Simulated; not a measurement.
# Calculated records

**Supercells of Ge(100) slab, H on the bottom face, dimerised (48 atoms): plane waves and support functions**

The cell holds 48 atoms: 32 Ge and 16 H. Its edges and angles: a = 16.003 Å, b = 8.002 Å, c = 15.127 Å, α = 90.0°, β = 90.0°, γ = 90.0°. It derives from Ge (diamond-structure). diamond-structure Ge (a = 5.658 A), (100) slab of 4 atomic planes, 4 x 2 surface cells, H on the broken bonds of the bottom face, 10 A of vacuum; top atoms paired into dimers, p(2x2) buckling; displaced by a Gaussian of 0.02 A. Regions: slab, 32 atoms (32 Ge); hydrogen, 16 atoms (16 H). Vacuum lies along c.

```yaml
method: Kohn-Sham DFT, PBE, PAW (set soft_2), plane waves (and 1 further level or step)
program: unnamed code
settings_of_one_run: cutoff 420 eV, 2×4×1 k-mesh, Gaussian occupations, smearing width 0.05 eV, threads 4, outputs asked (dos, eigenvalues, forces, populations), repeats 1×1×1, PAW set soft 2
cost: 5 runs, 8.3 min in all on 4 threads of Arm Neoverse V1, shared host (the runs of this entry)
notes: 9 levels are partly filled by over 2 % (on the run’s k-points), and the list of levels jumps by 0.58 eV between +0.06 and +0.64 eV: the Fermi level sits among few, sparse states, as at a band edge, among defect levels or in a metal whose levels bunch into shells on a coarse mesh. The geometry was built by rule, was displaced at random and isn’t relaxed at this level: its force components are 0.66 eV/Å r.m.s. Beside vacuum, support functions can miss their usual error bounds without a warning. The main run has no spin polarisation, so any moments at edges, vacancies or dangling bonds can’t form in it.
free_energy_per_atom: -2868.2982 eV/atom
r_m_s_force_component: 0.663 eV/Å
wall_time_of_the_5_dft_runs: 8.3 min
```

Repeating the cell at Γ samples more k-points: in plane waves the energy difference from the dense mesh goes from 107 meV/atom at 48 atoms to 22.5 at 96, and the force difference from 161 to 62 meV/Å. At equal size the support functions lie 1.7 meV/atom below plane waves, likely because their grid holds more waves than 420 eV; no run tests this.

[Logs are printed without paths, hosts, clocks, repeated set-up lines and the standing remarks that a program may print on its own settings, such as how far it seeks lower states.]

[Hosts, paths, dates, database ids (printed as entryN), source tags and the programs' standing remarks are cut or masked in the printed files.]
